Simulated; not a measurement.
Computed results, one entry a study.

### Lattice dynamics of SiS2 (model cell, started as fluorite)

The structure is cubic, space group Fm-3m (No. 225). The conventional cell has a = 5.840 Å, b = 5.840 Å, c = 5.840 Å, α = 90.00°, β = 90.00°, γ = 90.00°. Nearest to Si lie 8 S at 2.53 Å. Nearest to S lie 4 Si at 2.53 Å. Farther neighbours and most contacts between anions are not listed.

```yaml
method: DFT PBEsol, scalar-relativistic, plane waves, PAW
program: unnamed code
settings_of_one_run: cutoff 420 eV, 12×12×12 k-mesh, 4×4×4 q-mesh, Methfessel-Paxton occupations, smearing width 0.15 eV
cost: 2 runs, 79 s in all on 4 threads of AMD EPYC 9R45, shared host (the runs of this entry)
notes: The structure was built from a prototype and need not be the compound’s stable phase. The program’s warnings: phonon interpolation lacks quadrupole term and vibrations at or below zero. With no gap, or one that is small against the smearing, the frequencies hang on the k mesh and the smearing, most of all near Kohn anomalies. The starting cell was built on a prototype and not taken from a measurement, so the phase need not exist. These are harmonic frequencies at zero temperature: anharmonic shifts, linewidths and thermal expansion are left out.
space_group_within_0p01_a: Fm-3m
volume_per_atom: 16.6 Å³
electronic_character: no gap on this mesh
highest_optical_mode_at_the_zone_centre_no_lo_to_term: 216 cm⁻¹
lowest_optical_zone_centre_mode: 101 cm⁻¹
lowest_mode_on_the_q_mesh_acoustic_modes_at_gamma_apart: -370 cm⁻¹
highest_frequency_on_the_path_or_at_a_solved_wavevector: 223 cm⁻¹
imaginary_modes_on_the_4x4x4_q_mesh: yes
```

Modes are clearly imaginary (beyond 10i cm⁻¹) at 7 of the 8 irreducible wavevectors, most at q = (0, -0.5, -0.5) (370.1i cm⁻¹), so this structure is not a minimum of the energy. The optical modes at Γ span 101 to 216 cm⁻¹.

[Logs are printed without paths, hosts, clocks, repeated set-up lines and the standing remarks that a program may print on its own settings, such as how far it seeks lower states.]

[Hosts, paths, dates, database ids (printed as entryN), source tags and the programs' standing remarks are cut or masked in the printed files.]
